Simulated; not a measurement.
Computed results, one entry a study.

```xyz
28
Lattice="2.556 0.000 0.000 0.000 2.556 0.000 0.000 0.000 65.744" Properties=species:S:1:pos:R:3 subject="Gap series from Cu(100) / 4.75 Å vacuum / Cu(100)" method="plane-wave DFT, LDA, PAW files; density and current solved under bias between two reservoirs (Landauer), atoms on ideal sites" program="unnamed code" settings_of_one_run="cutoff 420 eV, 8×8×1 k-mesh, Fermi-Dirac occupations, smearing width 0.1 eV, left face Cu(100), right face Cu(100), gap 4.75 A, plane to plane" cost="3 runs, 15 min in all on 4 threads of Intel Xeon Platinum 8488C (Sapphire Rapids), shared host (the runs of this entry)" notes="The program’s warnings: xc potential rough in thin density. On every other k-point the current at 3.25 Å differs by up to 4.3 % (at 0.6 V), a sign, though no proof, that the mesh serves." i_v_at_0p6_v_gap_3p25_a="0.4803 G0 per cell" i_v_at_0p6_v_gap_4p75_a="0.07159 G0 per cell" i_v_at_0p6_v_gap_6p5_a="0.002710 G0 per cell" decay_constant_beta_over_all_gaps="1.60 Å⁻¹" decay_constant_beta_between_the_two_widest_gaps="1.87 Å⁻¹" apparent_barrier_2beta_2_8m_from_the_widest_gaps="3.33 eV"
Cu    0.000    0.000    7.000
Cu    1.278    1.278    8.807
Cu    0.000    0.000   10.615
Cu    1.278    1.278   12.422
Cu    0.000    0.000   14.230
Cu    1.278    1.278   16.037
Cu    0.000    0.000   17.845
Cu    1.278    1.278   19.652
Cu    0.000    0.000   21.460
Cu    1.278    1.278   23.267
Cu    0.000    0.000   25.075
Cu    1.278    1.278   26.882
Cu    0.000    0.000   28.690
Cu    1.278    1.278   30.497
Cu    1.278    1.278   35.247
Cu    0.000    0.000   37.055
Cu    1.278    1.278   38.862
Cu    0.000    0.000   40.670
Cu    1.278    1.278   42.477
Cu    0.000    0.000   44.285
Cu    1.278    1.278   46.092
Cu    0.000    0.000   47.900
Cu    1.278    1.278   49.707
Cu    0.000    0.000   51.515
Cu    1.278    1.278   53.322
Cu    0.000    0.000   55.130
Cu    1.278    1.278   56.937
Cu    0.000    0.000   58.744
```

[Logs are printed without paths, hosts, clocks, repeated set-up lines and the standing remarks that a program may print on its own settings, such as how far it seeks lower states.]

[Hosts, paths, dates, database ids (printed as entryN), source tags and the programs' standing remarks are cut or masked in the printed files.]
